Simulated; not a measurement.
Entries from a set of simulations; values are calculated unless marked as measured.

## CuSnMo in the AlB2 type: electron–phonon coupling and resistivity

The structure is hexagonal, space group P-6m2 (No. 187). Conventional cell: a = 4.399 Å, b = 4.399 Å, c = 2.836 Å, α = 90.00°, β = 90.00°, γ = 120.00°. Nearest to Mo lie 2 Mo at 2.84 Å and 6 Cu at 2.91 Å and 6 Sn at 2.91 Å. Nearest to Sn lie 3 Cu at 2.54 Å and 2 Sn at 2.84 Å and 6 Mo at 2.91 Å. Nearest to Cu lie 3 Sn at 2.54 Å and 2 Cu at 2.84 Å and 6 Mo at 2.91 Å. Farther neighbours are not listed.

| Property | Result |
| --- | --- |
| method | DFT PBEsol, scalar-relativistic, plane waves, PAW; PAW set soft_1 |
| program | unnamed code |
| settings of one run | cutoff 420 eV, 9×9×9 k-mesh, Methfessel-Paxton occupations, smearing width 0.2 eV, 12×12×16 scattering mesh, 3×3×3 q-mesh, PAW set soft 1 |
| cost | 9 runs, 29 min in all on 4 threads of Arm Neoverse V2, shared host (the runs of this entry) |
| notes | The structure was built from a prototype and need not be the compound’s stable phase. The program’s warnings: eigensolver not converged. The structure is a hand-built model. By the run’s own test, which takes the component that moves most, the resistivity at 300 K moves by 9 % between its two finest scattering meshes, so it is not converged. In the run quoted no mode is imaginary at the wavevectors of the 3×3×3 mesh; wavevectors off that mesh are interpolated. Only scattering by harmonic phonons counts; impurities, grain boundaries and thermal expansion are left out. The structure was built by hand as an ordered model, and its stability against other phases was not tested. |
| run | PBEsol, q 3×3×3, k 9×9×9, scattering 12×12×16 |
| coupling constant λ | 0.304 |
| log mean phonon energy ħω_log | 14.4 meV |
| states at the Fermi level | 1.13 states/eV/spin/cell |
| resistivity at 300 K | 34.9, 34.9, 13.1 μΩ cm (xx, yy, zz) |
| Drude plasma energy | 3.53, 3.53, 5.32 eV (xx, yy, zz) |
| resistivity times mean free path | 16.8, 16.8, 7.21 × 10⁻¹⁶ Ω m² (xx, yy, zz) |
| Hall coefficient at 300 K | 19, 19, 13 (field along x, y, z) × 10⁻¹¹ m³/C |
| change between its two finest scattering meshes | λ 9 %, resistivity at 300 K 9 % |
| time of that run | 17 min |

On the last rung that gave a resistivity at the base settings (q 3×3×3, k 9×9×9, scattering 12×12×16), CuSnMo in the AlB2 type has λ = 0.30 and a phonon-limited resistivity of 27.6 μΩ cm at 300 K.

[Hosts, paths, dates, database ids (printed as entryN), source tags and the programs' standing remarks are cut or masked in the printed files.]
